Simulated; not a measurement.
```
2H-WSeTe monolayer in a perpendicular field
1.0
     3.39563    0.00000    0.00000
    -1.69782    2.94070    0.00000
     0.00000    0.00000   21.51305
Te W Se
1 1 1
Direct
  0.33333 0.66667 0.41835
  0.00000 0.00000 0.50580
  0.33333 0.66667 0.58165
# method: plane-wave DFT, PBE-D3(BJ), built-in PAW (and 1 further level or step)
# program: unnamed code
# settings of one run: cutoff 420 eV, 18×18×1 k-mesh, smearing width 0.02585 eV, 1 layers, stack 2H-WSeTe monolayer
# cost: 4 runs, 1.8 min in all on 2 threads of Arm Neoverse V2, shared host (the runs of this entry)
# notes: The program’s warnings: xc potential rough in thin density. Semilocal functionals give gaps that are too small, and excitons are not included. Spin-orbit coupling is left out, which matters for the bands of elements this heavy.
# gap without field: 1.44 eV
# ionisation energy, upper face: 5.25 eV
# electron affinity, upper face: 3.81 eV
# step between the vacuum levels: 0.697 eV
# equivalent conductor thickness, atoms held: 5.97 Å
```

```
Nb2CCl2 MXene monolayer in a perpendicular field
1.0
     3.29244    0.00000    0.00000
    -1.64622    2.85134    0.00000
     0.00000    0.00000   23.76045
Cl Nb C
2 2 1
Direct
  0.33333 0.66667 0.37878
  0.66667 0.33333 0.62122
  0.66667 0.33333 0.45446
  0.33333 0.66667 0.54554
  0.00000 0.00000 0.50000
# method: plane-wave DFT, PBE-D3(BJ), built-in PAW (and 1 further level or step)
# program: unnamed code
# settings of one run: cutoff 420 eV, 18×18×1 k-mesh, smearing width 0.02585 eV, 1 layers, stack Nb2CCl2 MXene monolayer
# cost: 4 runs, 1.9 min in all on 2 threads of Arm Neoverse V2, shared host (the runs of this entry)
# notes: The program’s warnings: xc potential rough in thin density. The main runs have no spin polarisation; a magnetic state could lie lower and would change these results. Spin-orbit coupling is left out. The MXene’s terminations sit over the metal atoms of its far layer; the site over carbon or nitrogen, which some compounds prefer, was not run.
# gap without field: none
# work function, upper face: 4.11 eV
# equivalent conductor thickness, atoms held: 7.26 Å
```

[Logs are printed without paths, hosts, clocks, repeated set-up lines and the standing remarks that a program may print on its own settings, such as how far it seeks lower states.]

[Hosts, paths, dates, database ids (printed as entryN), source tags and the programs' standing remarks are cut or masked in the printed files.]

[Maps of the electrostatic potential energy from the program leave out the sawtooth potential of an applied field or a dipole correction, so their vacuum need not be flat; planar profiles and work functions include it.]
